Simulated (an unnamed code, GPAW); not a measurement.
# H2 in line between two Sn chains: relaxation, then transmission at several levels

Aim: the conductance of H2 in line between two Sn chains after relaxation, and whether geometry, basis or functional moves it most.

Program: GPAW 26.7.0 and the unnamed code. Level of theory: unnamed-code plane waves; relaxation of the junction with the lead ends held; PAW set soft_1, in the first sound run; inputs show where later runs differ. Results are calculated unless marked as measured.

Report form: the programs' logs are mostly left out.

**1. The starting structure**

The cell holds 14 atoms: 12 Sn and 2 H. Cell: a = 9.000 Å, b = 9.000 Å, c = 34.327 Å, α = 90.0°, β = 90.0°, γ = 90.0°. Regions: left lead, 6 atoms (6 Sn); channel, 2 atoms (2 H); right lead, 6 atoms (6 Sn). Vacuum lies along a and b. The structure is stacked along c, and the current runs across the ab planes.

**2. Relaxing the atoms**

Transmission follows bond lengths closely, so the atoms between the held lead ends are relaxed first, from a slightly shaken start that lets symmetry break.

Contents of input.yaml:

```yaml
crystal:
  lattice:
    - [9.0, 0.0, 0.0]
    - [0.0, 9.0, 0.0]
    - [0.0, 0.0, 34.3268]
  atoms:
    - { symbol: Sn, position: [0.5, 0.5, 0.040056166] }
    - { symbol: Sn, position: [0.5, 0.5, 0.1201684981] }
    - { symbol: Sn, position: [0.5, 0.5, 0.2002808301] }
    - { symbol: Sn, position: [0.5, 0.5, 0.2803931622] }
    - { symbol: Sn, position: [0.5023183992, 0.4967350861, 0.3591303381] }
    - { symbol: Sn, position: [0.4902500981, 0.4988225595, 0.4417081753] }
    - { symbol: H, position: [0.5001102421, 0.5017061468, 0.488513265] }
    - { symbol: H, position: [0.4970595138, 0.5088409557, 0.5116146204] }
    - { symbol: Sn, position: [0.5012451769, 0.5091319361, 0.5592823225] }
    - { symbol: Sn, position: [0.5003809817, 0.4982937349, 0.6397868661] }
    - { symbol: Sn, position: [0.5, 0.5, 0.7196068378] }
    - { symbol: Sn, position: [0.5, 0.5, 0.7997191699] }
    - { symbol: Sn, position: [0.5, 0.5, 0.8798315019] }
    - { symbol: Sn, position: [0.5, 0.5, 0.959943834] }
kpoints:
  mp_grid: { grid: [1, 1, 3] }
hamiltonian:
  xc: pbe
  pseudopotentials: { kind: paw, paw: { folder: soft_1 } }
scf:
  occupations: { method: fermi_dirac, width: 0.1 }
relax:
  f_tol: 0.03
  max_steps: 80
  constraints: [{ sites: [0, 1, 2, 3, 10, 11, 12, 13] }]
```

The run is started by

```sh
dft run input.yaml --threads 4 --pin off --max-ram 8192MiB --backend cpu --events-out ev --progress --plain --runs-dir out
```

Elapsed: 4.5 min, on 4 threads of Arm Neoverse V2, shared host; peak memory 2.7 GiB.

Relaxation path (22 of 30):

| step | energy less that of the first step (eV) | largest force component (eV/Å) |
| --- | --- | --- |
| 1 | 0.0000 | 5.0931 |
| 2 | -1.1541 | 1.6565 |
| 4 | -1.6892 | 0.7036 |
| 5 | -1.9525 | 0.5919 |
| 7 | -2.5172 | 0.2699 |
| 8 | -2.6552 | 0.3970 |
| 9 | -2.7673 | 0.5097 |
| 11 | -2.9992 | 0.2386 |
| 12 | -3.1139 | 0.2518 |
| 13 | -3.2272 | 0.2764 |
| 15 | -3.4895 | 0.3793 |
| 16 | -3.6722 | 0.5747 |
| 18 | -4.0990 | 0.6193 |
| 19 | -4.3463 | 0.6990 |
| 20 | -4.5521 | 0.5418 |
| 22 | -4.6802 | 0.0980 |
| 23 | -4.6859 | 0.0690 |
| 24 | -4.6882 | 0.0276 |
| 26 | -4.6927 | 0.0425 |
| 27 | -4.6960 | 0.0631 |
| 29 | -4.6982 | 0.0073 |
| 30 | -4.6982 | 0.0073 |

The atoms that moved most (Å):

| atom | dx | dy | dz | length |
| --- | --- | --- | --- | --- |
| Sn6 | -1.425 | 0.091 | -3.187 | 3.493 |
| Sn9 | -0.124 | 1.403 | 3.140 | 3.442 |
| Sn10 | -0.120 | -1.530 | 0.409 | 1.589 |
| Sn5 | 1.497 | 0.114 | -0.355 | 1.543 |
| H8 | 0.278 | 0.020 | -0.343 | 0.442 |
| H7 | -0.038 | -0.157 | -0.200 | 0.257 |

This step gave:

* free energy: -72308.9741 eV
* smearing term TS: 0.4130 eV
* symmetry operations: 1

The relaxation lowered the energy of the cell by 4.70 eV.

**3. Plane-wave reference (PBE)**

A plane-wave run comes first: its basis does not favour the atoms, so it serves as the reference for the orbital bases.

This step: unnamed-code plane waves; Landauer transmission by layers, zero bias; PAW set soft_1 (unnamed code).

Contents of input.yaml:

```yaml
crystal:
  lattice:
    - [9.0, 0.0, 0.0]
    - [0.0, 9.0, 0.0]
    - [0.0, 0.0, 34.3268]
  atoms:
    - { symbol: Sn, position: [0.5, 0.5, 0.040056166] }
    - { symbol: Sn, position: [0.5, 0.5, 0.1201684981] }
    - { symbol: Sn, position: [0.5, 0.5, 0.2002808301] }
    - { symbol: Sn, position: [0.5, 0.5, 0.2803931622] }
    - { symbol: Sn, position: [0.6686838543, 0.5093853105, 0.3487864111] }
    - { symbol: Sn, position: [0.3319276652, 0.5089584783, 0.3488545615] }
    - { symbol: H, position: [0.4959243063, 0.4842173855, 0.4826798348] }
    - { symbol: H, position: [0.5279286425, 0.5110133213, 0.5016258876] }
    - { symbol: Sn, position: [0.487440497, 0.6650632869, 0.6507566655] }
    - { symbol: Sn, position: [0.4870428336, 0.3282658397, 0.6517079547] }
    - { symbol: Sn, position: [0.5, 0.5, 0.7196068378] }
    - { symbol: Sn, position: [0.5, 0.5, 0.7997191699] }
    - { symbol: Sn, position: [0.5, 0.5, 0.8798315019] }
    - { symbol: Sn, position: [0.5, 0.5, 0.959943834] }
kpoints:
  mp_grid: { grid: [1, 1, 3] }
hamiltonian:
  xc: pbe
  pseudopotentials: { kind: paw, paw: { folder: soft_1 } }
scf:
  occupations: { method: fermi_dirac, width: 0.1 }
output:
  transmission:
    leads: [[0, 1]]
    e_range: [-2, 2]
    de: 0.025
    kmesh: [1, 1]
    reduced_basis: true
  write_potential: true
  write_density: true
  volumetric_format: npy
  elf: true
```

Run time: 2.1 min. Hardware: 4 threads; peak memory 2.8 GiB; 5.8 min of CPU time.

Numbers from this step:

```yaml
lead_level: 0 eV from the Fermi level
transmission_at_the_fermi_level_one_spin: 4.14e-5
open_channels_of_the_lead_at_the_fermi_level_one_spin: 3
step_of_the_potential_along_the_lead: 91.4 meV
offset_of_the_lead: 0 Å
filling_of_the_lead_less_its_bulk_value_in_size: 57.2 meV
conductance: 4.29e-5 G₀
```

One spin. Transmission, zone mean against energy, zero at the Fermi level:

| energy (eV) | transmission, zone mean |
| --- | --- |
| -2.000 | 4.5e-7 |
| -1.900 | 4.8e-7 |
| -1.800 | 4.9e-7 |
| -1.700 | 5.1e-7 |
| -1.600 | 5.1e-7 |
| -1.500 | 5.1e-7 |
| -1.400 | 4.9e-7 |
| -1.300 | 4.7e-7 |
| -1.200 | 4.2e-7 |
| -1.100 | 3.7e-7 |
| -1.000 | 2.9e-7 |
| -0.900 | 2.5e-7 |
| -0.800 | 4.9e-7 |
| -0.700 | 4.0e-7 |
| -0.600 | 3.0e-7 |
| -0.500 | 2.9e-7 |
| -0.400 | 2.7e-6 |
| -0.300 | 9.4e-5 |
| -0.250 | 1.4e-4 |
| -0.200 | 1.2e-4 |
| -0.100 | 6.4e-5 |
| 0.000 | 4.1e-5 |
| 0.100 | 3.1e-5 |
| 0.200 | 2.7e-5 |
| 0.300 | 2.4e-5 |
| 0.400 | 2.3e-5 |
| 0.500 | 2.2e-5 |
| 0.600 | 2.3e-5 |
| 0.700 | 2.3e-5 |
| 0.800 | 2.4e-5 |
| 0.900 | 2.6e-5 |
| 1.000 | 2.7e-5 |
| 1.100 | 2.9e-5 |
| 1.200 | 3.2e-5 |
| 1.300 | 3.5e-5 |
| 1.400 | 3.8e-5 |
| 1.500 | 4.2e-5 |
| 1.600 | 4.6e-5 |
| 1.700 | 5.1e-5 |
| 1.800 | 5.6e-5 |
| 1.900 | 6.2e-5 |
| 2.000 | 6.9e-5 |

One spin. Open channels, zone mean against energy, zero at the Fermi level:

| energy (eV) | open channels, zone mean |
| --- | --- |
| -2.000 | 1 |
| -1.800 | 1 |
| -1.600 | 1 |
| -1.400 | 1 |
| -1.200 | 1 |
| -1.000 | 1 |
| -0.800 | 3 |
| -0.600 | 3 |
| -0.400 | 3 |
| -0.200 | 3 |
| 0.000 | 3 |
| 0.200 | 3 |
| 0.400 | 3 |
| 0.600 | 3 |
| 0.800 | 3 |
| 1.000 | 3 |
| 1.200 | 3 |
| 1.400 | 3 |
| 1.600 | 3 |
| 1.800 | 3 |
| 2.000 | 3 |

Crystal 0, spin -, k parallel (0, 0); distinct values, listed up to 1.5 1/Å. The Im kz of the slowest decaying states by energy, zero at the Fermi level:

| energy (eV) | decay 1 (Å⁻¹) | decay 2 (Å⁻¹) | decay 3 (Å⁻¹) | decay 4 (Å⁻¹) |
| --- | --- | --- | --- | --- |
| -2.0000 | 0.502 | 0.504 | 1.19 | 1.31 |
| -1.7500 | 0.444 | 0.447 | 1.16 | 1.28 |
| -1.5000 | 0.376 | 0.380 | 1.13 | 1.25 |
| -1.2500 | 0.292 | 0.296 | 1.10 | 1.23 |
| -1.0000 | 0.167 | 0.176 | 1.07 | 1.20 |
| -0.7500 | 1.04 | 1.17 | 1.26 | 1.27 |
| -0.5000 | 1.01 | 1.14 | 1.23 | 1.24 |
| -0.2500 | 0.974 | 1.11 | 1.21 | 1.22 |
| 0.0000 | 0.939 | 1.08 | 1.18 | 1.18 |
| 0.2500 | 0.903 | 1.05 | 1.16 | 1.16 |
| 0.5000 | 0.864 | 1.02 | 1.13 | 1.13 |
| 0.7500 | 0.825 | 0.987 | 1.10 | 1.10 |
| 1.0000 | 0.783 | 0.953 | 1.07 | 1.08 |
| 1.2500 | 0.739 | 0.917 | 1.04 | 1.05 |
| 1.5000 | 0.692 | 0.880 | 1.00 | 1.02 |
| 1.7500 | 0.641 | 0.842 | 0.968 | 0.988 |
| 2.0000 | 0.587 | 0.801 | 0.932 | 0.956 |

Crystal 0, spin -, k parallel (0, 0). The Re kz of states that move upwards by energy, zero at the Fermi level:

| energy (eV) | channel 1 (Å⁻¹) | channel 2 (Å⁻¹) | channel 3 (Å⁻¹) |
| --- | --- | --- | --- |
| -2.000 | -1.05 | - | - |
| -1.900 | -1.04 | - | - |
| -1.800 | -1.03 | - | - |
| -1.700 | -1.02 | - | - |
| -1.600 | -1.01 | - | - |
| -1.500 | -1.00 | - | - |
| -1.400 | -0.993 | - | - |
| -1.300 | -0.984 | - | - |
| -1.200 | -0.975 | - | - |
| -1.100 | -0.967 | - | - |
| -1.000 | -0.958 | - | - |
| -0.900 | -0.949 | - | - |
| -0.800 | -0.940 | 0.124 | 0.135 |
| -0.700 | -0.932 | 0.196 | 0.204 |
| -0.600 | -0.923 | 0.249 | 0.255 |
| -0.500 | -0.915 | 0.292 | 0.297 |
| -0.400 | -0.906 | 0.330 | 0.335 |
| -0.300 | -0.898 | 0.365 | 0.369 |
| -0.200 | -0.890 | 0.396 | 0.400 |
| -0.100 | -0.881 | 0.425 | 0.429 |
| 0.000 | -0.873 | 0.453 | 0.456 |
| 0.100 | -0.865 | 0.479 | 0.482 |
| 0.200 | -0.857 | 0.504 | 0.507 |
| 0.300 | -0.848 | 0.528 | 0.531 |
| 0.400 | -0.840 | 0.551 | 0.554 |
| 0.500 | -0.832 | 0.573 | 0.576 |
| 0.600 | -0.824 | 0.595 | 0.597 |
| 0.700 | -0.816 | 0.615 | 0.618 |
| 0.800 | -0.809 | 0.636 | 0.639 |
| 0.900 | -0.801 | 0.656 | 0.659 |
| 1.000 | -0.793 | 0.675 | 0.678 |
| 1.100 | -0.785 | 0.694 | 0.697 |
| 1.200 | -0.777 | 0.713 | 0.716 |
| 1.300 | -0.770 | 0.732 | 0.734 |
| 1.400 | -0.762 | 0.750 | 0.753 |
| 1.500 | -0.754 | 0.768 | 0.771 |
| 1.600 | -0.746 | 0.786 | 0.788 |
| 1.700 | -0.739 | 0.804 | 0.806 |
| 1.800 | -0.731 | 0.821 | 0.824 |
| 1.900 | -0.724 | 0.839 | 0.841 |
| 2.000 | -0.716 | 0.856 | 0.859 |

The electrostatic potential energy of an electron (with the applied field's), less the Fermi level, planar mean oscillates, so the rows of the table below give means over windows of 2 Å about each position, cut where the curve ends. Its first 14 maxima inside the range that stand out by 2 % of the span (Å: eV): 1.4: 3.04, 2.7: 4.14, 4.1: 3.08, 5.4: 4.11, 6.9: 2.99, 8.3: 4.14, 9.6: 3.20, 10.7: 3.64, 12.0: 1.72, 15.2: 4.31, 18.9: 4.31, 22.3: 1.72, 23.6: 3.64, 24.7: 3.20. Its first 14 minima: 1.0: 2.97, 1.7: 2.98, 3.7: 3.02, 4.4: 3.01, 6.6: 2.93, 7.2: 2.93, 9.3: 3.12, 10.0: 3.11, 11.6: 1.57, 12.3: 1.56, 16.6: 4.03, 22.0: 1.56, 22.7: 1.56, 24.3: 3.10.

The electrostatic potential energy of an electron (with the applied field's), less the Fermi level, planar mean by z; means over each step:

z (Å), electrostatic potential energy of an electron (with the applied field's), less the Fermi level, planar mean (eV) and a bar from the least value:
```
        0       3.58 #####################
        2       3.45 ###################
        4       3.26 #################
        6       3.52 ####################
        8       3.60 #####################
       10       3.28 #################
       12       2.01 
       14       4.13 #############################
       16       4.21 ##############################
       18       4.23 ##############################
       20       4.24 ##############################
       22       2.19 ##
       24       3.18 ################
       26       3.63 ######################
       28       3.36 ##################
       30       3.27 #################
       32       3.58 #####################
       34       3.36 ##################
```

The valence density, planar mean oscillates, so the rows of the table below give means over windows of 2.72 Å about each position, cut where the curve ends. Its maxima inside the range that stand out by 2 % of the span (Å: e/Å³): 1.4: 0.153, 4.1: 0.155, 6.9: 0.154, 9.6: 0.156, 12.0: 0.310, 16.9: 0.0188, 22.3: 0.309, 24.7: 0.156, 27.5: 0.154, 30.2: 0.155, 32.9: 0.153. Its minima: 2.7: 0.0161, 5.4: 0.0164, 8.3: 0.0162, 10.6: 0.0339, 15.0: 3.3e-4, 19.0: 1.5e-4, 23.7: 0.0340, 26.0: 0.0162, 28.9: 0.0164, 31.6: 0.0161.

Table of valence density, planar mean by z; means over each step:

z (Å), valence density, planar mean (e/Å³) and a bar:
```
     1.36      0.063 ##############
     4.08      0.063 ##############
     6.80      0.063 ##############
     9.52      0.067 ###############
    12.24      0.123 ############################
    14.96      0.002 
    17.68      0.008 #
    20.40      0.014 ###
    23.12      0.133 ##############################
    25.84      0.062 ##############
    28.56      0.062 ##############
    31.28      0.062 ##############
    34.00      0.082 ##################
```

Electrostatic potential energy in the ca plane at fractional y = 0.500, with atoms of Sn and H within 0.2 Å of it. With pseudopotentials it is smooth inside the atoms' cores, unlike the true potential.

Ten even steps from '0' (-29 eV) to '9' (2 eV), each cell a mean:
```
99999999999999999999999999999999999999999999
99999999999999999999999999999999999999999999
99999999999999999999999999999999999999999999
99999999999999999999999999999999999999999999
99999999999998876789999999999999999999999999
99999999999997411268999999999999999999999999
99999999999985034027999999999999999999999999
98899999999873089406899999999999999999999999
76678998777773058116899999999999999999999999
31026886201466200058999999999988999999999999
03402762143057654678999999987514899999999998
19940660499037888889999999971003899999999998
06821661286047776789999999972368999999999998
10004774000166411368999999998899999999999998
64457887544674023027899999999999999999999999
88889999888873089406899999999999999999999999
99999999999983068216899999999999999999999999
99999999999986100048999999999999999999999999
99999999999998644679999999999999999999999999
99999999999999888899999999999999999999999999
99999999999999999999999999999999999999999999
99999999999999999999999999999999999999999999
99999999999999999999999999999999999999999999
99999999999999999999999999999999999999999999
```
Columns run along c (16.0 Å, from fractional 0.18 to 0.65 of the cell; values clipped at the 3rd and 97th percentile), rows up along a (9.0 Å). Atoms in or near the plane, at fractional coordinates: Sn at (0.20, 0.50), Sn at (0.28, 0.50), Sn at (0.35, 0.67), Sn at (0.35, 0.33), H at (0.48, 0.50), H at (0.50, 0.53).

ELF in the ca plane at fractional y = 0.500, with atoms of Sn and H within 0.2 Å of it. It is the smooth field of the valence electrons, not physical close to the nuclei.

Ten even steps from '0' (0.00 × 1e-1) to '9' (9.99 × 1e-1), each cell a mean:
```
00000000000012222110000000000000000000000000
00000000000124555542100000000000000000000000
00000000000135777775420000000000000000000000
00000000001246777887641000000000000000000001
11100000111346655677752100000000000000000011
22221112222344433456753100000254100000000112
34433233444443200135653000005899600000000123
45444345555543100034652000059999940000001234
44344455444543100134541000499999981000001344
32233554322343221234420001899999992000012355
20013443100233333444310003999999994000012455
10002442000133445554310004999999994000012455
10013442000133334454310003999999993000012455
32123443211343222344420001899999981000012455
33334554333443200134531000599999950000012345
44444445555542100034542000069999810000001244
44443334555443100135653000005898200000001233
23322123333444322346763100000231000000000122
11111111112345544567753100000000000000000012
00000000001246777777642000000000000000000001
00000000000246778876531000000000000000000000
00000000000135667654210000000000000000000000
00000000000023343321000000000000000000000000
00000000000012221100000000000000000000000000
```
Columns run along c (16.0 Å, from fractional 0.18 to 0.65 of the cell), rows up along a (9.0 Å). Atoms in or near the plane, at fractional coordinates: Sn at (0.20, 0.50), Sn at (0.28, 0.50), Sn at (0.35, 0.67), Sn at (0.35, 0.33), H at (0.48, 0.50), H at (0.50, 0.53).

Valence density in the ca plane at fractional y = 0.500, with atoms of Sn and H within 0.2 Å of it. It is the smooth field of the valence electrons, not physical close to the nuclei.

Values in units of 1e0 e/Å³, 13 rows by 16 columns, each cell a mean:
```
0.0 0.0 0.0 0.0 0.0 0.0 0.0 0.0 0.0 0.0 0.0 0.0 0.0 0.0 0.0 0.0
0.0 0.0 0.0 0.0 0.0 0.0 0.0 0.0 0.0 0.0 0.0 0.0 0.0 0.0 0.0 0.0
0.0 0.0 0.0 0.0 0.1 0.3 0.2 0.0 0.0 0.0 0.0 0.0 0.0 0.0 0.0 0.0
0.0 0.0 0.0 0.0 0.2 3.5 2.3 0.1 0.0 0.0 0.0 0.0 0.0 0.0 0.0 0.0
0.2 0.1 0.1 0.2 0.3 5.2 3.5 0.1 0.0 0.0 0.0 0.0 0.0 0.0 0.0 0.0
2.9 1.3 0.5 3.4 0.7 0.7 0.5 0.1 0.0 0.0 0.5 0.4 0.0 0.0 0.0 0.1
7.0 3.0 0.9 8.2 1.3 0.3 0.2 0.0 0.0 0.1 1.0 0.5 0.0 0.0 0.0 0.1
1.4 0.7 0.3 1.6 0.5 1.6 1.1 0.1 0.0 0.0 0.1 0.1 0.0 0.0 0.0 0.1
0.1 0.1 0.1 0.1 0.3 6.0 4.0 0.1 0.0 0.0 0.0 0.0 0.0 0.0 0.0 0.0
0.0 0.0 0.0 0.0 0.1 1.9 1.3 0.1 0.0 0.0 0.0 0.0 0.0 0.0 0.0 0.0
0.0 0.0 0.0 0.0 0.0 0.2 0.1 0.0 0.0 0.0 0.0 0.0 0.0 0.0 0.0 0.0
0.0 0.0 0.0 0.0 0.0 0.0 0.0 0.0 0.0 0.0 0.0 0.0 0.0 0.0 0.0 0.0
0.0 0.0 0.0 0.0 0.0 0.0 0.0 0.0 0.0 0.0 0.0 0.0 0.0 0.0 0.0 0.0
```
Columns run along c (16.0 Å, from fractional 0.18 to 0.65 of the cell), rows up along a (9.0 Å). Atoms in or near the plane, at fractional coordinates: Sn at (0.20, 0.50), Sn at (0.28, 0.50), Sn at (0.35, 0.67), Sn at (0.35, 0.33), H at (0.48, 0.50), H at (0.50, 0.53).

The largest of the program's own error estimates on the conductance is 67 %. T at the Fermi level is 4.1e-5; the potential still steps by 91.4 meV from one lead period to the next, more than the program accepts for a lead, so the cell is too short for a firm reference, and the program's own error estimates apply.

[end of part 1 of 2]

[Logs are printed without paths, hosts, clocks, repeated set-up lines and the standing remarks that a program may print on its own settings, such as how far it seeks lower states.]

[Hosts, paths, dates, database ids (printed as entryN), source tags and the programs' standing remarks are cut or masked in the printed files.]
